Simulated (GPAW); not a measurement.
# Local fields in the sheet polarisability of SnS2 (1T monolayer)

Wanted: the sheet polarisability of SnS2 (1T monolayer), with cost.

Method: LDA and many-body steps on it, plane waves, in GPAW 26.7.0.

**1. The starting structure**

The cell holds 3 atoms: 1 Sn and 2 S. Its edges and angles: a = 3.613 Å, b = 3.613 Å, c = 13.900 Å, α = 90.0°, β = 90.0°, γ = 120.0°. Vacuum lies along c.

As a file:

```cif
data_structure
_symmetry_space_group_name_H-M 'P 1'
_symmetry_Int_Tables_number 1
_cell_length_a 3.6126
_cell_length_b 3.6126
_cell_length_c 13.9000
_cell_angle_alpha 90.000
_cell_angle_beta 90.000
_cell_angle_gamma 120.000
_cell_volume 157.10
loop_
_atom_site_label
_atom_site_type_symbol
_atom_site_fract_x
_atom_site_fract_y
_atom_site_fract_z
_atom_site_occupancy
Sn1 Sn 0.00000 0.00000 0.50000 1
S2 S 0.33333 0.66667 0.60541 1
S3 S 0.66667 0.33333 0.39459 1
```

The structure was relaxed with LDA. The runs that relaxed it are not among those shown.

**2. Empty states on the mesh, 12×12×1 mesh, 79 bands**

This step: GPAW 26.7.0; DFT, LDA, plane waves, PAW.

The sums over transitions need many empty states on a uniform mesh; this step solves for them.

Contents of run.py:

```python
import json
import numpy as np
from gpaw.mpi import world
from gpaw import GPAW

calc = GPAW('gs.gpw').fixed_density(kpts={'size': (12, 12, 1), 'gamma': True},
    nbands=92,
    convergence={'bands': 79},
    txt='nscf.txt')
calc.write('full.gpw', mode='all')
res = {}
kpts = calc.get_ibz_k_points()
res['kpts'] = kpts
res['eigenvalues'] = [calc.get_eigenvalues(kpt=k) for k in range(len(kpts))]
res['n_electrons'] = calc.get_number_of_electrons()

if world.rank == 0:
    with open('result.json', 'w') as f:
        json.dump(res, f, default=lambda x: x.tolist())
```

Run with:

```bash
mpirun -n 8 gpaw python run.py
```

Numbers of over 12 decimals in the logs are rounded to 6 here.

The program printed:

```text
Diagonalizing LCAO Hamiltonian
Converting LCAO to pw mode
convergence criteria:
- Maximum integral of absolute [eigenst]ate change: 4e-08 eV^2 / valence electron
maximum number of iterations: 100

SCF iterations
|iter     |     time |      energy | eigst |  dens |
|iter:   1|  |             | +3.83 |       |
|iter:   2|  |             | +2.56 |       |
|iter:   3|  |             | +1.51 |       |
[...]
|iter:  11|  |             | -6.42 |       |
|iter:  12|  |             | -7.13 |       |
|iter:  13|  |             | -7.56c|       |
SCF steps: 13
  __  _  _
 | _ |_)|_||  |
 |__||  | ||/\| - 26.7.0

Input parameters:
  mode=PW(ecut=450.000000),
  convergence={'bands': 79},
  gpts=array([18, 18, 70]),
  kpts=MonkhorstPack(size=(12, 12, 1), gamma=True),
  maxiter=100,
  nbands=92,
  occupations=Occupations(name='fermi-dirac', width=0.001, fixmagmom=False),
  parallel={},
  xc=XC(name='LDA')
# Writing to full.gpw (mode='all')
  [... matrices ...]

timing:  # [seconds]
  Total: 0.090  # ━━━━━━━━━━━━━━━━━━━━━━━━━━━━━━━━━━━━━━━━━━━━━━━━━━━━━━━━━━━
```

Wall time 24 s (8 MPI ranks of Arm Neoverse V2, shared host); peak memory 1.4 GiB; 2.9 min of CPU time.

Numbers from this step:

```yaml
gap: 1.482 eV
k_of_the_valence_top: 0.1667, 0, 0
k_of_the_conduction_bottom: 0.5, 0.5, 0
least_direct_gap: 1.760 eV
k_points_computed: 19
lowest_point_of_the_top_converged_band_above_the_valence_top: 31.16 eV
```

On this mesh the gap is 1.482 eV.

**3. RPA response**

The response function is computed on a frequency grid, with local fields up to the given cutoff.

This step: linear response, RPA, on LDA, plane waves, PAW.

Contents of run.py:

```python
import json
import numpy as np
from gpaw.mpi import world
from gpaw.response.df import DielectricFunction

df = DielectricFunction('full.gpw',
    ecut=50,
    nbands=79,
    eta=0.2,
    frequencies={'type': 'nonlinear', 'domega0': 0.05, 'omega2': 10.0},
    intraband=False,
    truncation='2D',
    txt='df.txt')
res = {'optical': {}, 'eels': []}
for d in 'x':
    y0, y = df.get_polarizability(direction=d, xc='RPA', filename=None)
    res['optical'][d] = [y0.real, y0.imag, y.real, y.imag]
res['w'] = df.get_frequencies()
for q_c in [[0.0833333333, 0, 0], [0.25, 0, 0], [0.5, 0, 0], [0.75, 0, 0], [1.25, 0, 0]]:
    res['eels'].append(df.get_eels_spectrum(q_c=q_c, xc='RPA', filename=None))

if world.rank == 0:
    with open('result.json', 'w') as f:
        json.dump(res, f, default=lambda x: x.tolist())
```

Run with:

```bash
mpirun -n 8 gpaw python run.py
```

The program printed:

```text
Using integrator: PointIntegrator
NonLinearFrequencyDescriptor(from 0.000 to 54.704 eV, 336 points)
Nonperiodic BCs:  [False False  True]
Using integrator: PointIntegrator
NonLinearFrequencyDescriptor(from 0.000 to 54.704 eV, 336 points)
Nonperiodic BCs:  [False False  True]

Calculating chi0 body with:
    Ground state adapter containing:
    Number of spins: 1
    Number of kpoints: 144
    Number of irreducible kpoints: 19
    Number of completely occupied states: 13
    Number of partially occupied states: 13
    Occupied states memory: 4.498901 M / cpu

    Linear response parametrization:
    q_c: [0.0, 0.0, 0.0]
    Number of frequency points: 336
    Planewave cutoff: 50.0
    Number of bands: 79
    Number of planewaves: 125
    Broadening (eta): 0.2
    comm.size: 8
    kncomm.size: 8
    blockcomm.size: 1

    Memory estimate of potentially large arrays:
        chi0_wGG: 80.108642578125 M / cpu
Integrating chi0 body.

Symmetries of q_c:
    Direct symmetries (Uq -> q): 12
    Indirect symmetries (TUq -> q): 0
In total 12 allowed symmetries.

  [... matrices ...]
19 groups of equivalent kpoints. 86.805556% reduction.

Integral kind: spectral function

Calculating chi0 optical extensions with:
    Ground state adapter containing:
    Number of spins: 1
    Number of kpoints: 144
    Number of irreducible kpoints: 19
    Number of completely occupied states: 13
    Number of partially occupied states: 13
    Occupied states memory: 4.498901 M / cpu

    Linear response parametrization:
    Number of frequency points: 336
    Planewave cutoff: 50.0
    Number of bands: 79
    Number of planewaves: 125
    Broadening (eta): 0.2
Integrating chi0 head and wings.

Symmetries of q_c:
    Direct symmetries (Uq -> q): 12
    Indirect symmetries (TUq -> q): 0
In total 12 allowed symmetries.

  [... matrices ...]
19 groups of equivalent kpoints. 86.805556% reduction.

Integral kind: spectral function wings

Calculating chi0 body with:
    Ground state adapter containing:
    Number of spins: 1
    Number of kpoints: 144
    Number of irreducible kpoints: 19
    Number of completely occupied states: 13
    Number of partially occupied states: 13
    Occupied states memory: 4.498901 M / cpu

    Linear response parametrization:
    q_c: [0.0833333333, 0.0, 0.0]
    Number of frequency points: 336
    Planewave cutoff: 50.0
    Number of bands: 79
    Number of planewaves: 119
    Broadening (eta): 0.2
    comm.size: 8
    kncomm.size: 8
    blockcomm.size: 1

    Memory estimate of potentially large arrays:
        chi0_wGG: 72.602783203125 M / cpu
Integrating chi0 body.

Symmetries of q_c:
    Direct symmetries (Uq -> q): 2
    Indirect symmetries (TUq -> q): 0
In total 2 allowed symmetries.

  [... matrices ...]
78 groups of equivalent kpoints. 45.833333% reduction.

Integral kind: spectral function

[... 4 further calls ...]
```

Elapsed: 30 s, on 8 MPI ranks; peak memory 4 GiB; 3.7 min of CPU time.

This step gave:

* static polarisability of the sheet (Å): 3.323
* the same without local fields: 3.803

The static value is 3.32.

The Im polarisability of the sheet has structure finer than the step of the table below, so its rows give means over 1 eV, whole bins alone (the curve runs from 0 to 39.8 eV). Peaks (eV: height): xx, no local fields 5.0: 7.18; xx, local fields 5.0: 6.40, 6.8: 4.06.

RPA, broadening 0.2 eV. The Im polarisability of the sheet by photon energy; means over each step:

```
photon energy (eV)  xx, no local fields (Å)  xx, local fields (Å)
                 1                   0.0976                0.0855
                 2                    0.549                 0.499
                 3                     1.97                  1.70
                 4                     5.60                  4.57
                 5                     6.54                  5.69
                 6                     4.83                  3.83
                 7                     3.66                  3.57
                 8                     1.93                  1.84
                 9                     2.03                  1.62
                10                     1.37                  1.29
                11                    0.837                 0.845
                12                    0.666                 0.630
                13                    0.534                 0.511
                14                    0.389                 0.432
                15                    0.284                 0.370
                16                    0.206                 0.285
                17                    0.160                 0.219
                18                    0.134                 0.186
                19                    0.100                 0.169
                20                   0.0864                 0.156
                21                   0.0695                 0.145
                22                   0.0492                 0.127
                23                   0.0478                0.0999
                24                   0.0400                0.0977
                25                   0.0486                0.0876
                26                   0.0979                 0.114
                27                    0.136                 0.150
                28                   0.0575                0.0965
                29                   0.0328                0.0627
                30                   0.0343                0.0639
                31                   0.0338                0.0627
                32                   0.0354                0.0596
                33                   0.0364                0.0478
                34                   0.0326                0.0380
                35                   0.0274                0.0270
                36                   0.0262                0.0242
                37                   0.0272                0.0250
                38                   0.0246                0.0236
                39                   0.0212                0.0206
```

**4. RPA response, local-field cutoff (12×12×1 mesh, 79 bands, screening to 5 eV, broadening 0.2 eV)**

run.py, as its differences from that of step 3:

```diff
@@ -6,3 +6,3 @@
 df = DielectricFunction('full.gpw',
-    ecut=50,
+    ecut=5,
     nbands=79,
@@ -18,3 +18,3 @@
 res['w'] = df.get_frequencies()
-for q_c in [[0.0833333333, 0, 0], [0.25, 0, 0], [0.5, 0, 0], [0.75, 0, 0], [1.25, 0, 0]]:
+for q_c in [[0.5, 0, 0]]:
     res['eels'].append(df.get_eels_spectrum(q_c=q_c, xc='RPA', filename=None))
```

Run with:

```bash
mpirun -n 8 gpaw python run.py
```

The program printed:

```text
Using integrator: PointIntegrator
NonLinearFrequencyDescriptor(from 0.000 to 54.704 eV, 336 points)
Nonperiodic BCs:  [False False  True]
Using integrator: PointIntegrator
NonLinearFrequencyDescriptor(from 0.000 to 54.704 eV, 336 points)
Nonperiodic BCs:  [False False  True]

Calculating chi0 body with:
    Ground state adapter containing:
    Number of spins: 1
    Number of kpoints: 144
    Number of irreducible kpoints: 19
    Number of completely occupied states: 13
    Number of partially occupied states: 13
    Occupied states memory: 4.498901 M / cpu

    Linear response parametrization:
    q_c: [0.0, 0.0, 0.0]
    Number of frequency points: 336
    Planewave cutoff: 5.0
    Number of bands: 79
    Number of planewaves: 5
    Broadening (eta): 0.2
    comm.size: 8
    kncomm.size: 8
    blockcomm.size: 1

    Memory estimate of potentially large arrays:
        chi0_wGG: 0.128173828125 M / cpu
Integrating chi0 body.

Symmetries of q_c:
    Direct symmetries (Uq -> q): 12
    Indirect symmetries (TUq -> q): 0
In total 12 allowed symmetries.

  [... matrices ...]
19 groups of equivalent kpoints. 86.805556% reduction.

Integral kind: spectral function

Calculating chi0 optical extensions with:
    Ground state adapter containing:
    Number of spins: 1
    Number of kpoints: 144
    Number of irreducible kpoints: 19
    Number of completely occupied states: 13
    Number of partially occupied states: 13
    Occupied states memory: 4.498901 M / cpu

    Linear response parametrization:
    Number of frequency points: 336
    Planewave cutoff: 5.0
    Number of bands: 79
    Number of planewaves: 5
    Broadening (eta): 0.2
Integrating chi0 head and wings.

Symmetries of q_c:
    Direct symmetries (Uq -> q): 12
    Indirect symmetries (TUq -> q): 0
In total 12 allowed symmetries.

  [... matrices ...]
19 groups of equivalent kpoints. 86.805556% reduction.

Integral kind: spectral function wings

Calculating chi0 body with:
    Ground state adapter containing:
    Number of spins: 1
    Number of kpoints: 144
    Number of irreducible kpoints: 19
    Number of completely occupied states: 13
    Number of partially occupied states: 13
    Occupied states memory: 4.498901 M / cpu

    Linear response parametrization:
    q_c: [0.5, 0.0, 0.0]
    Number of frequency points: 336
    Planewave cutoff: 5.0
    Number of bands: 79
    Number of planewaves: 6
    Broadening (eta): 0.2
    comm.size: 8
    kncomm.size: 8
    blockcomm.size: 1

    Memory estimate of potentially large arrays:
        chi0_wGG: 0.1845703125 M / cpu
Integrating chi0 body.

Symmetries of q_c:
    Direct symmetries (Uq -> q): 4
    Indirect symmetries (TUq -> q): 0
In total 4 allowed symmetries.

  [... matrices ...]
43 groups of equivalent kpoints. 70.138889% reduction.

Integral kind: spectral function
```

Run time: 8.1 s. Hardware: 8 MPI ranks; peak memory 2.2 GiB; 57 s of CPU time.

This step gave:

| Quantity | Value |
| --- | --- |
| static polarisability of the sheet (Å) | 3.803 |
| the same without local fields | 3.803 |

The static value is 3.80.

**5. RPA response, fewer bands (12×12×1 mesh, 18 bands, screening to 50 eV, broadening 0.2 eV)**

run.py, as its differences from that of step 4:

```diff
@@ -6,4 +6,4 @@
 df = DielectricFunction('full.gpw',
-    ecut=5,
-    nbands=79,
+    ecut=50,
+    nbands=18,
     eta=0.2,
@@ -18,3 +18,3 @@
 res['w'] = df.get_frequencies()
-for q_c in [[0.5, 0, 0]]:
+for q_c in []:
     res['eels'].append(df.get_eels_spectrum(q_c=q_c, xc='RPA', filename=None))
```

Run with:

```bash
mpirun -n 8 gpaw python run.py
```

The program printed:

```text
Using integrator: PointIntegrator
NonLinearFrequencyDescriptor(from 0.000 to 29.368 eV, 266 points)
Nonperiodic BCs:  [False False  True]
Using integrator: PointIntegrator
NonLinearFrequencyDescriptor(from 0.000 to 29.368 eV, 266 points)
Nonperiodic BCs:  [False False  True]

Calculating chi0 body with:
    Ground state adapter containing:
    Number of spins: 1
    Number of kpoints: 144
    Number of irreducible kpoints: 19
    Number of completely occupied states: 13
    Number of partially occupied states: 13
    Occupied states memory: 4.498901 M / cpu

    Linear response parametrization:
    q_c: [0.0, 0.0, 0.0]
    Number of frequency points: 266
    Planewave cutoff: 50.0
    Number of bands: 18
    Number of planewaves: 125
    Broadening (eta): 0.2
    comm.size: 8
    kncomm.size: 8
    blockcomm.size: 1

    Memory estimate of potentially large arrays:
        chi0_wGG: 63.419342 M / cpu
Integrating chi0 body.

Symmetries of q_c:
    Direct symmetries (Uq -> q): 12
    Indirect symmetries (TUq -> q): 0
In total 12 allowed symmetries.

  [... matrices ...]
19 groups of equivalent kpoints. 86.805556% reduction.

Integral kind: spectral function

Calculating chi0 optical extensions with:
    Ground state adapter containing:
    Number of spins: 1
    Number of kpoints: 144
    Number of irreducible kpoints: 19
    Number of completely occupied states: 13
    Number of partially occupied states: 13
    Occupied states memory: 4.498901 M / cpu

    Linear response parametrization:
    Number of frequency points: 266
    Planewave cutoff: 50.0
    Number of bands: 18
    Number of planewaves: 125
    Broadening (eta): 0.2
Integrating chi0 head and wings.

Symmetries of q_c:
    Direct symmetries (Uq -> q): 12
    Indirect symmetries (TUq -> q): 0
In total 12 allowed symmetries.

  [... matrices ...]
19 groups of equivalent kpoints. 86.805556% reduction.

Integral kind: spectral function wings
```

Wall time 4.3 s (8 MPI ranks); peak memory 2.6 GiB; 31 s of CPU time.

This step gave:

- static polarisability of the sheet (Å): 3.145
- the same without local fields: 3.516

**6. RPA response, scissors (12×12×1 mesh, 79 bands, screening to 50 eV, broadening 0.2 eV)**

run.py, as its differences from that of step 5:

```diff
@@ -7,3 +7,3 @@
     ecut=50,
-    nbands=18,
+    nbands=79,
     eta=0.2,
@@ -12,2 +12,3 @@
     truncation='2D',
+    eshift=1.0,
     txt='df.txt')
```

Run with:

```bash
mpirun -n 8 gpaw python run.py
```

The program printed:

```text
Using integrator: PointIntegrator
NonLinearFrequencyDescriptor(from 0.000 to 54.704 eV, 336 points)
Nonperiodic BCs:  [False False  True]
Using integrator: PointIntegrator
NonLinearFrequencyDescriptor(from 0.000 to 54.704 eV, 336 points)
Nonperiodic BCs:  [False False  True]

Calculating chi0 body with:
    Ground state adapter containing:
    Number of spins: 1
    Number of kpoints: 144
    Number of irreducible kpoints: 19
    Number of completely occupied states: 13
    Number of partially occupied states: 13
    Occupied states memory: 4.498901 M / cpu

[...]
Number of spins: 1
    Number of kpoints: 144
    Number of irreducible kpoints: 19
    Number of completely occupied states: 13
    Number of partially occupied states: 13
    Occupied states memory: 4.498901 M / cpu

    Linear response parametrization:
    Number of frequency points: 336
    Planewave cutoff: 50.0
    Number of bands: 79
    Number of planewaves: 125
    Broadening (eta): 0.2
Integrating chi0 head and wings.

Symmetries of q_c:
    Direct symmetries (Uq -> q): 12
    Indirect symmetries (TUq -> q): 0
In total 12 allowed symmetries.

  [... matrices ...]
19 groups of equivalent kpoints. 86.805556% reduction.

Integral kind: spectral function wings
```

It took 7.3 s on 8 MPI ranks; peak memory 3.7 GiB; 51 s of CPU time.

This step gave:

| Property | Result |
| --- | --- |
| static polarisability of the sheet (Å) | 2.789 |
| the same without local fields | 3.165 |

The static value is 2.79.

The Im polarisability of the sheet has structure finer than the step of the table below, so its rows give means over 2 eV, whole bins alone (the curve runs from 0 to 39.8 eV). Peaks (eV: height): xx, no local fields 6.0: 7.14; xx, local fields 6.0: 6.39, 7.8: 4.09.

RPA, broadening 0.2 eV. Im polarisability of the sheet against photon energy; means over each step:

```csv
photon energy (eV),"xx, no local fields (Å)","xx, local fields (Å)"
2,0.160,0.143
4,2.36,1.98
6,6.24,5.34
8,3.40,3.12
10,1.88,1.58
12,0.914,0.914
14,0.531,0.519
16,0.283,0.375
18,0.165,0.227
20,0.103,0.177
22,0.0698,0.150
24,0.0465,0.107
26,0.0541,0.0968
28,0.114,0.137
30,0.0359,0.0683
32,0.0346,0.0656
34,0.0360,0.0504
36,0.0279,0.0284
38,0.0264,0.0246
```

**7. RPA response, unknown integration mode (12×12×1 mesh, 79 bands, screening to 30 eV, broadening 0.2 eV)**

run.py, as its differences from that of step 6:

```diff
@@ -6,3 +6,3 @@
 df = DielectricFunction('full.gpw',
-    ecut=50,
+    ecut=30,
     nbands=79,
@@ -12,3 +12,3 @@
     truncation='2D',
-    eshift=1.0,
+    integrationmode='gaussian',
     txt='df.txt')
```

Run with:

```bash
mpirun -n 8 gpaw python run.py
```

The program printed:

```text

--- the script ended with ---
ValueError: Integration mode "gaussian" not implemented.
```

It took 12 s on 8 MPI ranks; peak memory 1.2 GiB.

The run stopped with an error after 12 s.

The program's words: ValueError: Integration mode "gaussian" not implemented.

The fault put into this input: unknown integration mode.

**8. The runs together**

Times are wall times on 8 MPI ranks of Arm Neoverse V2, shared host, good to a factor of about two.

The polarisability of a sheet is α = (ε − 1) L / 4π, with L the height of the cell, and does not depend on L.

```csv
run,static polarisability (Å),without local fields,time
RPA response,3.32,3.80,30 s
"RPA response, local-field cutoff (12×12×1 mesh, 79 bands, screening to 5 eV, broadening 0.2 eV)",3.80,3.80,8.1 s
"RPA response, fewer bands (12×12×1 mesh, 18 bands, screening to 50 eV, broadening 0.2 eV)",3.15,3.52,4.3 s
"RPA response, scissors (12×12×1 mesh, 79 bands, screening to 50 eV, broadening 0.2 eV)",2.79,3.17,7.3 s
```

**9. Results**

```
RPA response                                                                                    : static polarisability (Å) 3.32
RPA response, local-field cutoff (12×12×1 mesh, 79 bands, screening to 5 eV, broadening 0.2 eV) : static polarisability (Å) 3.80
RPA response, fewer bands (12×12×1 mesh, 18 bands, screening to 50 eV, broadening 0.2 eV)       : static polarisability (Å) 3.15
RPA response, scissors (12×12×1 mesh, 79 bands, screening to 50 eV, broadening 0.2 eV)          : static polarisability (Å) 2.79
```

In words: In the optical limit the electronic static polarisability (Å) is 3.32, against 3.80 without local fields. RPA response, local-field cutoff (12×12×1 mesh, 79 bands, screening to 5 eV, broadening 0.2 eV): static polarisability (Å) = 3.80. RPA response, fewer bands (12×12×1 mesh, 18 bands, screening to 50 eV, broadening 0.2 eV): static polarisability (Å) = 3.15. RPA response, scissors (12×12×1 mesh, 79 bands, screening to 50 eV, broadening 0.2 eV): static polarisability (Å) = 2.79. ε(0) converges slowly with a Γ-centred mesh, and this one is not shown settled. Unless a shift is named, the levels are those of the density functional, and only a kernel with a long-range part can bind an exciton.

[Paths, hosts, dates, memory and timing lines, banners, echoed tables and standing remarks are left out of the program output.]

[Logs are printed without paths, hosts, clocks, repeated set-up lines and the standing remarks that a program may print on its own settings, such as how far it seeks lower states.]

[Runs of the session that timed out or met a known fault of the program may be left out.]

[Hosts, paths, dates, database ids (printed as entryN), source tags and the programs' standing remarks are cut or masked in the printed files.]
